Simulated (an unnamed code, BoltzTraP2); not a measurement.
## KNaBr2 (invented, alpha-NaFeO2 type): band edges, effective masses and transport

Wanted: the gap, valleys, effective masses and constant-relaxation-time transport of KNaBr2 (invented, alpha-NaFeO2 type).

Program: the unnamed code. Level of theory: DFT PBEsol, scalar-relativistic, plane waves, PAW. Results are calculated unless marked as measured.

**1. The starting structure**

It takes space group R-3m (No. 166, trigonal). Conventional cell: a = 4.469 Å, b = 4.469 Å, c = 21.893 Å, α = 90.00°, β = 90.00°, γ = 120.00°. Nearest to Na lie 6 Br at 3.16 Å. Nearest to K lie 6 Br at 3.16 Å. Br has 3 K at 3.16 Å and 3 Na at 3.16 Å nearest. Farther neighbours and most contacts between anions are not listed.

**2. A first look on a coarse mesh**

A coarse mesh with broad smearing shows cheaply whether there is a gap and how far the cell is from rest. The later settings follow from it.

Input file input.yaml:

```yaml
crystal:
  lattice:
    - [2.234457, 1.290065, 7.297707]
    - [-2.234457, 1.290065, 7.297707]
    - [0.0, -2.580129, 7.297707]
  atoms:
    - { symbol: Na, position: [1.0, 0.0, 0.0] }
    - { symbol: K, position: [0.5, 0.5, 0.5] }
    - { symbol: Br, position: [0.25, 0.25, 0.25] }
    - { symbol: Br, position: [0.75, 0.75, 0.75] }
kpoints:
  mp_grid: { grid: [6, 6, 6] }
hamiltonian:
  xc: pbesol
scf:
  occupations: { method: gaussian, width: 0.1 }
output:
  forces: true
  stress: true
  eigenvalues: true
```

Run with:

```sh
$ dft run input.yaml --threads 2 --pin off --max-ram 5120MiB --backend cpu --events-out ev --progress --plain --runs-dir out
```

Numbers of over 12 decimals in the logs are rounded to 6 here.

The program printed:

```text
basis.fft_grid_basis auto: the FFT boxes are laid along the combinations [[1, 0, -1], [0, 1, -1], [0, 0, 1]] of the cell's own vectors, 4.469, 4.469 and 7.740 Å long. The dense box has 30×30×54 points. Along the cell's own vectors, as sized, it would have 54×54×54, 3.24 times as many. Of the 12 symmetry operations that the crystal satisfies within crystal.symmetry.tolerance (time reversal apart; of a slab, those that [...]
Engine: dft, aarch64-unknown-linux-gnu
Pseudopotentials: kind: paw
Pseudopotential: Na, paw, valence charge 9, recommended cutoff 420 eV (normal), Na.paw
Pseudopotential: K, paw, valence charge 9, recommended cutoff 420 eV (normal), K.paw
Pseudopotential: Br, paw, valence charge 7, recommended cutoff 420 eV (normal), Br.paw
Functional definition: PBEsol
  exchange = pbesol_x
  correlation = pbesol_c
Crystal: 4 atoms, lattice volume = 126.218 Å³
Basis set: ecut = 420 eV, 2467 PW (Γ), FFT grids on a1−a3, a2−a3, a3, exchange–correlation on 60×60×108 points (8 copies of the dense FFT grid, shifted against one another)
Bands: 20, of which v1, the nominal top of the filled ones, is band 16 counted from 1 (15 counted from 0)
Symmetry: 12 space group operations
Space group: R-3m (ITA 166), of the structure as read, at distance tolerance 5.0e-5 Å
k-points: 32 of 216
Non-local potential: Na, projectors of the file, l = 0: 3, l = 1: 2, l = 2: 1
Non-local potential: K, projectors of the file, l = 0: 3, l = 1: 2, l = 2: 2
Non-local potential: Br, projectors of the file, l = 0: 2, l = 1: 2, l = 2: 2
PAW form: soft (Blöchl's): semilocal exchange-correlation on the pseudo side does not see the compensation charge
PAW frozen core: Na, regenerated for the run's functional, and the local potential with it (the file was generated under x = pbe(κ = 0.804, μ = 0.219515), c = pbe(β = 0.066725))
PAW frozen core: K, regenerated for the run's functional, and the local potential with it (the file was generated under x = pbe(κ = 0.804, μ = 0.219515), c = pbe(β = 0.066725))
PAW frozen core: Br, regenerated for the run's functional, and the local potential with it (the file was generated under x = pbe(κ = 0.804, μ = 0.219515), c = pbe(β = 0.066725))
PAW one-centre angular grid: Na, 110 points (default); XC on 64 Gauss nodes
PAW one-centre angular grid: K, 110 points (default); XC on 64 Gauss nodes
PAW one-centre angular grid: Br, 110 points (default); XC on 64 Gauss nodes
Initial density: superposition of atomic densities (neutral atoms: chi_scale 0, normalization atom), corrected by the library's trained network
Initial wavefunctions: pseudopotential atomic-orbital guess
Functional: x = pbesol(κ = 0.804, μ = 0.123457), c = pbesol(β = 0.046)
SCF iter   1: F=—  HF=-8471.314732 eV  |F-HF|=—  |Δ(HF+E_count)|=         —  Δρ=2.11e-3  dr2=5.62e-3  ethr=1.77e-3  ⟨swp⟩=7.9  Hψ=3572  notcnv=0
preconditioner: auto → Resta (q_TF=auto, 2.171 Å⁻¹)  ε∞=2.5  [insulator: Δε(μ)=4.032 eV  Ē_g=12.568 eV  σ=0.100 eV  W_gap=1.00  n_scr=28 (ndim 8)  ℏωp=15.5 eV  f_vac=0.040  D(μ)=0.00/eV (n_scr^D=0)  ε∞_Penn≈2.5]
SCF iter   2: F=—  HF=-8471.311736 eV  |F-HF|=—  |Δ(HF+E_count)|=   3.00e-3  Δρ=9.81e-4  dr2=1.42e-3  ethr=1.76e-5  ⟨swp⟩=2.5  Hψ=1390  notcnv=0
SCF iter   3: F=—  HF=-8471.311589 eV  |F-HF|=—  |Δ(HF+E_count)|=   1.47e-4  Δρ=2.52e-4  dr2=7.16e-5  ethr=4.45e-6  ⟨swp⟩=2.7  Hψ=1094  notcnv=0
SCF iter   4: F=—  HF=-8471.311605 eV  |F-HF|=—  |Δ(HF+E_count)|=   1.61e-5  Δρ=7.97e-5  dr2=8.97e-6  ethr=2.24e-7  ⟨swp⟩=2.0  Hψ=896  notcnv=0
SCF iter   5: F=—  HF=-8471.311616 eV  |F-HF|=—  |Δ(HF+E_count)|=   1.08e-5  Δρ=1.77e-5  dr2=4.90e-7  ethr=2.80e-8  ⟨swp⟩=2.1  Hψ=880  notcnv=0
SCF iter   6: F=-8471.311617 eV  HF=-8471.311617 eV  |F-HF|=3.43e-8  |Δ(HF+E_count)|=   7.91e-7  Δρ=7.06e-6  dr2=4.65e-8  ethr=3.13e-10  ⟨swp⟩=7.3  Hψ=3284  notcnv=0
SCF 1 converged in 6 iterations: F = -8471.311617 eV  dr2 = 4.65e-8
  greatest PAW one-centre occupation: 0.999 electrons in one spin orbital (limit 2), on the Na atom at site 0 (counted from 0), in its partial waves of l = 0
SCF converged after 6 iterations
Free energy (F): -8471.311617 eV
Harris-Foulkes:  -8471.311617 eV  (|F-HF|=3.43e-8)
Internal energy: -8471.311617 eV  (E = F + TS)
E sigma→0 (E₀):  -8471.311617 eV
Fermi energy:    3.083679 eV
--- Per-component energies (eV) ---
  E_band       = -373.326876
  E_kinetic    = 643.084054
  E_local      = -2421.787239  (includes V_loc(G=0)·N_el)
  E_nonlocal   = 270.354336
  E_hartree    = 824.753051
  E_xc         = -696.332463
  E_vxc        = -422.758572  (∫ρ·V_xc dr)
  E_paw        = -5420.873851  (= ΣΔE_a)
  E_vpaw       = -91.730768  (= ΣTr[D̂ρ^β])
  E_aug_tail   = -0.000003  (compensation charges beyond the density's cutoff)
  E_ewald      = -1670.856621
  E_core_change = 0.347120  (= ΣΔE_core)
  E_smearing   = -0.000000  (= −TS)
  E_closure    = 0.000000  (closes the sum)
  Σ components = -8471.311617   (vs F -8471.311617, Δ=0.00e0)
--- Forces (eV/Å), atoms counted from 1 ---
  atom   1  Na     0.00000000    -0.00000000     0.00000000
  atom   2  K     -0.00000000     0.00000000     0.00000000
  atom   3  Br     0.00000000     0.00000001     0.46350424
  atom   4  Br    -0.00000000    -0.00000001    -0.46350424
  max |Σ_I F_I| component: 1.67e-16 eV/Å
--- Stress (GPa, compression-positive) ---
       -0.266031       0.000000      -0.000000
        0.000000      -0.266031      -0.000000
       -0.000000      -0.000000      -0.318681
  P = ⅓ Tr σ = -0.2836 GPa (-2.836 kbar)
--- Band table (eV; the first three rows and the last of 32) ---
  k-point 0: bands = [... 12 lower, 0.7231, 1.0542, 1.0568, 1.0568, 5.1085, 7.2690, 9.0476, 9.1888]
  k-point 1: bands = [... 12 lower, 0.6335, 0.6894, 0.9786, 0.9796, 5.7864, 7.6838, 8.7636, 9.2573]
  k-point 2: bands = [... 12 lower, 0.1983, 0.6133, 0.7562, 0.8461, 6.9432, 7.8166, 8.7817, 9.0783]
  k-point 31: bands = [... 12 lower, 0.8128, 0.8128, 0.9574, 0.9574, 6.3167, 6.6181, 8.6479, 9.3139]
```

Wall time 2.4 s (2 threads of Arm Neoverse V2, shared host); peak memory 0.38 GiB.

Reading the cycles: dr2 is the Hartree energy of the density residual (eV), the measure of convergence; HF is the Harris–Foulkes estimate of the energy, which meets the free energy F at convergence.

Numbers from this step:

```
free energy                         : -8471.3116 eV
pressure                            : -0.2836 GPa
energy per atom                     : -2117.8279 eV
volume per atom                     : 31.55 Å³
VBM k                               : 0, 0, 0
CBM k                               : 0, 0, 0
gap on the ground-state mesh        : 4.052 eV
direct gap on the ground-state mesh : 4.052 eV
```

Force by atom:

```
atom  x (eV/Å)  y (eV/Å)  z (eV/Å)   size
 Na1     0.000     0.000     0.000  0.000
  K2     0.000     0.000     0.000  0.000
 Br3     0.000     0.000     0.464  0.464
 Br4     0.000     0.000    -0.464  0.464
```

The cell starts near rest (-0.3 GPa), and the mesh shows a gap of 4.05 eV.

**3. Relaxing the structure**

Gaps and masses hang on the geometry, which is therefore relaxed at this level first.

input.yaml, the sections that differ from step 2:

```yaml
scf:
  occupations: { method: gaussian, width: 0.02 }
output:
  forces: true
  stress: true
  eigenvalues: true
  write_density: true
  write_potential: true
  elf: true
  volumetric_format: npy
relax:
  adjacent_minimum: "off"
  f_tol: 0.005
  max_steps: 80
  cell: { stress_tol: 0.05 }
# crystal, kpoints, hamiltonian: as in step 2
```

The program printed:

```text
[...]
Crystal: 4 atoms, lattice volume = 126.218 Å³
Basis set: ecut = 420 eV, 2467 PW (Γ), FFT grids on a1−a2, a2, −a2+a3, exchange–correlation on 60×108×60 points (8 copies of the dense FFT grid, shifted against one another)
Bands: 20, of which v1, the nominal top of the filled ones, is band 16 counted from 1 (15 counted from 0)
Symmetry: 12 space group operations
[...]
k-points: 32 of 216
[...]
SCF iter   1: F=—  HF=-8471.314775 eV  |F-HF|=—  |Δ(HF+E_count)|=         —  Δρ=2.08e-3  dr2=5.46e-3  ethr=1.77e-3  ⟨swp⟩=8.6  Hψ=3722  notcnv=0
[...]
SCF iter   6: F=-8471.311617 eV  HF=-8471.311617 eV  |F-HF|=4.11e-8  |Δ(HF+E_count)|=   7.69e-7  Δρ=8.04e-6  dr2=8.42e-8  ethr=3.13e-10  ⟨swp⟩=11.1  Hψ=5140  notcnv=0
SCF 1 converged in 6 iterations: F = -8471.311617 eV  dr2 = 8.42e-8
[...]
relax step   1: F+E_penalty+E_count = -8471.31161669 eV  Δ(F+E_penalty+E_count) = +0.000e0 eV  max|allowed force component| = 4.635e-1 eV/Å  Δτ_max = 0.0000 Å  P = -0.284 GPa  Ω = 126.218 Å³  (6 SCF iters, dr2 threshold 1.00e-7 eV, accepted)
Crystal: 4 atoms, lattice volume = 125.083 Å³
[...]
iter 1 solved again at ethr=5.27e-5 eV; its pass at ethr=3.10e-3 eV (dr2=1.69e-2 eV) is discarded
[...]
SCF iter   5: F=-8471.397587 eV  HF=-8471.397587 eV  |F-HF|=5.95e-8  |Δ(HF+E_count)|=   3.03e-6  Δρ=1.42e-5  dr2=1.78e-7  ethr=1.25e-9  ⟨swp⟩=12.8  Hψ=5672  notcnv=0
SCF 2 converged in 5 iterations: F = -8471.397587 eV  dr2 = 1.78e-7
  Residual-converged pass: ⟨swp⟩=1.0  Hψ=768  notcnv=0  max |occ|·‖R‖ = 7.1e-9 eV (tolerance 1.0e-8 eV)  dr2=1.78e-7  dr2_onsite=7.17e-8  max |Δocc| = 0.0e0
relax step   2: F+E_penalty+E_count = -8471.39758694 eV  Δ(F+E_penalty+E_count) = -8.597e-2 eV  max|allowed force component| = 8.070e-2 eV/Å  Δτ_max = 0.1521 Å  P = -0.479 GPa  Ω = 125.083 Å³  energy of the carried Pulay correction = +6.209e-5 eV  (5 SCF iters, dr2 threshold 4.00e-7 eV, accepted)
Crystal: 4 atoms, lattice volume = 122.373 Å³
Basis set: ecut = 420 eV, 2437 PW (Γ), FFT grids on a1−a2, a2, −a2+a3, exchange–correlation on 60×108×60 points (8 copies of the dense FFT grid, shifted against one another)
[...]
SCF iter   5: F=-8471.406022 eV  HF=-8471.406021 eV  |F-HF|=2.15e-7  |Δ(HF+E_count)|=   1.24e-6  Δρ=1.96e-5  dr2=3.40e-7  ethr=1.25e-9  ⟨swp⟩=11.9  Hψ=5960  notcnv=0
SCF 3 converged in 5 iterations: F = -8471.406022 eV  dr2 = 3.40e-7
relax step   3: F+E_penalty+E_count = -8471.40602157 eV  Δ(F+E_penalty+E_count) = -8.435e-3 eV  max|allowed force component| = 2.314e-2 eV/Å  Δτ_max = 0.0412 Å  P = -0.159 GPa  Ω = 122.373 Å³  energy of the carried Pulay correction = +2.126e-4 eV  (5 SCF iters, dr2 threshold 4.00e-7 eV, accepted)
[...]
relax step   4: F+E_penalty+E_count = -8471.40681691 eV  Δ(F+E_penalty+E_count) = -7.953e-4 eV  max|allowed force component| = 9.978e-3 eV/Å  Δτ_max = 0.0041 Å  P = -0.032 GPa  Ω = 121.509 Å³  energy of the carried Pulay correction = +2.613e-4 eV  (4 SCF iters, dr2 threshold 8.77e-8 eV, accepted)
[...]
relax step   5: F+E_penalty+E_count = -8471.40693425 eV  Δ(F+E_penalty+E_count) = -1.173e-4 eV  max|allowed force component| = 6.740e-4 eV/Å  Δτ_max = 0.0036 Å  P = +0.004 GPa  Ω = 121.278 Å³  energy of the carried Pulay correction = +2.744e-4 eV  (5 SCF iters, dr2 threshold 6.53e-9 eV, accepted)
[...]
SCF iter   1: F=—  HF=-8471.406618 eV  |F-HF|=—  |Δ(HF+E_count)|=         —  Δρ=2.37e-5  dr2=1.10e-7  ethr=2.04e-6  ⟨swp⟩=3.0  Hψ=5257  notcnv=0
eigensolver tolerance schedule: the retry pair's looser diagonalisation over-reported the residual by 5950.50 of it (diagonalisation noise at an unbounded share of the residual, at the tolerance the schedule requests for it); recorded, not acted on — ethr = c·dr2/N_el stays at c = 1.0e-1
[...]
SCF iter   2: F=—  HF=-8471.406628 eV  |F-HF|=—  |Δ(HF+E_count)|=   1.09e-5  Δρ=1.28e-5  dr2=3.41e-8  ethr=3.43e-10  ⟨swp⟩=3.4  Hψ=1550  notcnv=0
[...]
SCF iter   6: F=-8471.406629 eV  HF=-8471.406629 eV  |F-HF|=0.00e0  |Δ(HF+E_count)|=  2.55e-11  Δρ=5.59e-8  dr2=2.58e-12  ethr=1.00e-12  ⟨swp⟩=5.9  Hψ=2686  notcnv=0
SCF 6 converged in 6 iterations: F = -8471.406629 eV  dr2 = 2.58e-12
relax step   6: F+E_penalty+E_count = -8471.40662857 eV  Δ(F+E_penalty+E_count) = +3.057e-4 eV  max|allowed force component| = 6.805e-4 eV/Å  Δτ_max = 0.0000 Å  P = +0.006 GPa  Ω = 121.278 Å³  stress off target by 2.62e-2 GPa  SCF on the basis re-selected at this cell (its energy is not comparable with the rows above)  (6 SCF iters)
basis re-selected at this cell: Δ(F+E_penalty+E_count) = +3.057e-4 eV, ΔP = +0.002 GPa vs the last step (what re-selecting the basis moved, of the pressure what is left beyond the Pulay correction that the steps carried, after the strain that the cell walked since its last selection, with what the two solves' SCF thresholds leave and, on support functions, any second-order correction that the steps lacked; it is no m [...]
SCF converged after 6 iterations
Free energy (F): -8471.406629 eV
[...]
Internal energy: -8471.406629 eV  (E = F + TS)
E sigma→0 (E₀):  -8471.406629 eV
Fermi energy:    3.478626 eV
[...]
--- Forces (eV/Å), atoms counted from 1 ---
  atom   1  Na    -0.00000000     0.00000000    -0.00000000
  atom   2  K      0.00000000     0.00000000    -0.00000000
  atom   3  Br     0.00000000     0.00000000     0.00068046
  atom   4  Br    -0.00000000    -0.00000000    -0.00068046
  max |Σ_I F_I| component: 4.63e-18 eV/Å
--- Stress (GPa, compression-positive) ---
       -0.004293       0.000000      -0.000000
        0.000000      -0.004293       0.000000
       -0.000000       0.000000       0.026244
  P = ⅓ Tr σ = 0.0059 GPa (0.059 kbar)
--- Band table (eV; the first three rows and the last of 32) ---
  k-point 0: bands = [... 12 lower, 1.0486, 1.3826, 1.3826, 1.4052, 5.5520, 7.6098, 8.8474, 9.4839]
  k-point 1: bands = [... 12 lower, 0.9336, 0.9886, 1.3117, 1.3117, 6.2820, 8.0328, 8.9124, 9.3814]
  k-point 2: bands = [... 12 lower, 0.4708, 0.8620, 1.1035, 1.1920, 7.5420, 7.9880, 9.0413, 9.4984]
  k-point 31: bands = [... 12 lower, 1.1977, 1.1977, 1.2219, 1.2219, 6.8861, 6.9901, 8.2830, 9.6627]
--- Relaxed structure (5 steps of the walk, 5 accepted, 1 SCFs on fresh bases) ---
  F+E_penalty+E_count = -8471.40662857 eV   max|allowed force component| = 6.805e-4 eV/Å   (the final SCF, on the basis selected at the relaxed cell)
  cell:  # Å, volume = 121.2781 Å³
    - [2.198448, 1.269275, 7.243682]
    - [-2.198448, 1.269275, 7.243682]
    - [0, -2.538549, 7.243682]
  atoms:
    - { symbol: Na, position: [1.0, 5.551115123125783e-17, -5.551115123125783e-17] }
    - { symbol: K, position: [0.5, 0.5, 0.500000] }
    - { symbol: Br, position: [0.258477, 0.258477, 0.258477] }
    - { symbol: Br, position: [0.741523, 0.741523, 0.741523] }
```

Elapsed: 18 s, on 2 threads; peak memory 0.41 GiB; 35 s of CPU time.

The steps of the relaxation:

```
step  energy less that of the first step (eV)  largest force component (eV/Å)  pressure (GPa)  volume (Å³)
   1                                   0.0000                          0.4635           -0.28       126.22
   2                                  -0.0860                          0.0807           -0.48       125.08
   3                                  -0.0944                          0.0231           -0.16       122.37
   4                                  -0.0952                          0.0100           -0.03       121.51
   5                                  -0.0953                          0.0007            0.00       121.28
  6*                                  -0.0950                          0.0007            0.01       121.28
```

Relaxation steps marked * repeat the geometry before them on a plane-wave basis chosen anew for their cell, so energy and pressure can jump there.

Forces are held to the 12 operations that the run works with; a distortion that breaks them can't arise in this run.

```
conventional cell, symmetrised  before   after  change
                         a (Å)   4.469   4.397  -1.6 %
                         b (Å)   4.469   4.397  -1.6 %
                         c (Å)  21.893  21.731  -0.7 %
              volume (Å³/atom)   31.55   30.32  -3.9 %
```

The atoms that moved most (Å, as changes of fractional coordinates times the final cell):

```
atom     dx     dy      dz  length
 Br4  0.000  0.000  -0.184   0.184
 Br3  0.000  0.000   0.184   0.184
```

The relaxed structure:

```xyz
4
Lattice="2.1984 1.2693 7.2437 -2.1984 1.2693 7.2437 0.0000 -2.5385 7.2437" Properties=species:S:1:pos:R:3 pbc="T T T"
Na    2.1984    1.2693    7.2437
K     0.0000    0.0000   10.8655
Br    0.0000    0.0000    5.6170
Br    0.0000    0.0000   16.1141
```

Numbers from this step:

```
free energy                         : -8471.4066 eV
pressure                            : 0.005886 GPa
energy per atom                     : -2117.8517 eV
volume per atom                     : 30.32 Å³
gap on the ground-state mesh        : 4.147 eV
direct gap on the ground-state mesh : 4.147 eV
```

Electrostatic potential energy in the ac plane of the conventional cell at fractional y = 0.000, with atoms of Na and K and Br within 0.2 Å of it. With pseudopotentials it is smooth inside the atoms' cores, unlike the true potential.

Ten even steps from '0' (-53 eV) to '9' (8 eV), each cell a mean:
```
45899999999874
99999999999999
99999999999999
99999999999999
99999999999999
23699999999842
01589999999720
99999999999999
99999999999999
99999999999999
89999999999998
23689999999742
34789999999854
99999999999999
99999999999999
99999999999999
78999999999998
00489999999710
34799999999864
99999999999999
99999999999999
99999999999999
99999999999999
24799999999862
```
Columns run along a (4.4 Å; values clipped at the 3rd and 97th percentile), rows up along c (21.7 Å), edges of the conventional cell, whose origin can differ from the input's. Atoms in or near the plane, at fractional coordinates: Na at (0.00, 0.00), K at (0.00, 0.50), Br at (0.00, 0.26), Br at (0.00, 0.74).

ELF in the ac plane of the conventional cell at fractional y = 0.000, with atoms of Na and K and Br within 0.2 Å of it. It is the smooth field of the valence electrons, not physical close to the nuclei.

Ten even steps from '0' (0.01) to '9' (0.85), each cell a mean:
```
44201333320134
00036788874100
00023445442100
00000011000000
76520011001367
57996200148996
36997400269984
87642000013578
00001223221000
00036888874100
32112577642123
89951011003799
99741012102689
21013678752011
00025788864100
11001111110011
88863100024788
25998400269973
78985200037998
65310011000245
00000011000000
00024566653100
00025788864100
45300122210145
```
Columns run along a (4.4 Å), rows up along c (21.7 Å), edges of the conventional cell, whose origin can differ from the input's. Atoms in or near the plane, at fractional coordinates: Na at (0.00, 0.00), K at (0.00, 0.50), Br at (0.00, 0.26), Br at (0.00, 0.74).

Valence density in the ac plane of the conventional cell at fractional y = 0.000, with atoms of Na and K and Br within 0.2 Å of it. It is the smooth field of the valence electrons, not physical close to the nuclei.

Ten steps, logarithmic in the rise over the least value, from '0' (0.01 × 1e0 e/Å³) to '9' (9.79 × 1e0 e/Å³), each cell a mean:
```
97300011000158
00001122211000
00000111110000
00000011100000
22110000000112
45431000012444
45532100012454
32210000001123
00000011100000
00001122211000
22101111110112
77531000001467
76420000001357
11001112110001
00001122210000
00000000000000
33211000001233
35532100013454
44421000012344
11100011000011
00000011100000
00001122110000
00001122211000
98410000000269
```
Columns run along a (4.4 Å), rows up along c (21.7 Å), edges of the conventional cell, whose origin can differ from the input's. Atoms in or near the plane, at fractional coordinates: Na at (0.00, 0.00), K at (0.00, 0.50), Br at (0.00, 0.26), Br at (0.00, 0.74).

[end of part 1 of 4]

[Launcher and loader lines and one remark on files are left out of these logs.]

[Logs are printed without paths, hosts, clocks, repeated set-up lines and the standing remarks that a program may print on its own settings, such as how far it seeks lower states.]

[Hosts, paths, dates, database ids (printed as entryN), source tags and the programs' standing remarks are cut or masked in the printed files.]
